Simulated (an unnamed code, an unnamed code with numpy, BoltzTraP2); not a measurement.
# LiLuSe2 (invented, CuAu-ordered zincblende type): Seebeck coefficient, 300 K against p-type doping, fitted and tested on a withheld row

System: LiLuSe2 (invented, CuAu-ordered zincblende type), 1 Li, 1 Lu and 2 Se in the cell, space group P-4m2. Cell as run: a = 4.355, b = 4.355, c = 6.021 Å, angles 90.0, 90.0, 90.0°, 4 atoms. From the study “Carriers in LiLuSe2 (invented, CuAu-ordered zincblende type)”.

Method: DFT PBE, scalar-relativistic, plane waves, PAW (unnamed code). Settings shared by all rows: cutoff 420 eV. Semilocal functionals usually give gaps that are too small, and light masses that are too light along with them. Spin–orbit coupling is left out, which can shift and split bands of the heavier elements. The structure was built on a prototype and is not known to exist; its stability against other structures was not tested.

Boltzmann transport in rigid bands with a constant relaxation time, without phonon drag. Mean of the diagonal.

Computed values, one withheld:

```
p-type doping (cm⁻³)  Seebeck coefficient, 300 K (μV/K)
            1.000e17                              861.3
            1.000e18                              662.9
            3.000e18                              568.3
            1.000e19                              464.9
            3.000e19                              371.3
            1.000e20                                  ?
            3.000e20                              186.3
            1.000e21                              111.5
```

Fit the rows given and predict the Seebeck coefficient, 300 K at p-type doping = 1.000e20 cm⁻³.

**Law.** For a non-degenerate semiconductor the Seebeck coefficient moves by (k/e) ln 10 = 198 μV/K for each decade of carriers, a straight line in log10 n. Only rows with |S| over 200 μV/K (a picked bound, near the onset of degeneracy) and past any maximum of |S| are used. In symbols, S = c0 + c1 log10 n, with Seebeck coefficient, 300 K in μV/K.

**Fit.** Least squares on 5 rows: the means are 18.3908 for log10 n and 585.74 for the value; the sums about the means are Sxx = 3.64543 and Sxy = -721.447. So c1 = Sxy/Sxx = -197.904 and c0 = 585.74 − c1 × 18.3908 = 4225.36.

```
p-type doping (cm⁻³)  log10 n  computed     fit  computed − fit
            1.000e17       17     861.3  860.99            0.31
            1.000e18       18     662.9  663.09           -0.19
            3.000e18   18.477     568.3  568.69           -0.39
            1.000e19       19     464.9  465.18           -0.28
            3.000e19   19.477     371.3  370.78            0.52
```

The slope is -198 μV/K a decade, 100 % of the non-degenerate 198.

**Prediction.** At p-type doping = 1.000e20 cm⁻³, log10 n = 20, so the law predicts 267.28 μV/K. The computed value is 271.2 μV/K, 3.92 above the prediction (1.5 % of it). The row lies beyond the fitted rows, so this is an extrapolation. The miss is 11 times the rms residual of the fit, 0.35.

Wall times in the study that this comes from, which may hold more runs than are used here (unnamed code, PBE, LiLuSe2, 4 atoms, cutoff 420 eV), all on 2 threads of Arm Neoverse V2, shared host:

| run | k-mesh | dense mesh | runs | wall time |
| --- | --- | --- | --- | --- |
| SCF | 4×4×4 | – | 1 | 3.6 s |
| cell relaxation | 6×6×4 | – | 3 | 13 to 64 s each |
| SCF | 6×6×4 | – | 1 | 5.6 s |
| SCF, dense-mesh levels and bands, from a saved state | 6×6×4 | 14×14×10 | 1 | 42 s |
| SCF and states at listed k-points, from a saved state | 6×6×4 | – | 3 | 7.8 to 38 s each |

[Launcher and loader lines and one remark on files are left out of these logs.]

[Logs are printed without paths, hosts, clocks, repeated set-up lines and the standing remarks that a program may print on its own settings, such as how far it seeks lower states.]

[Hosts, paths, dates, database ids (printed as entryN), source tags and the programs' standing remarks are cut or masked in the printed files.]
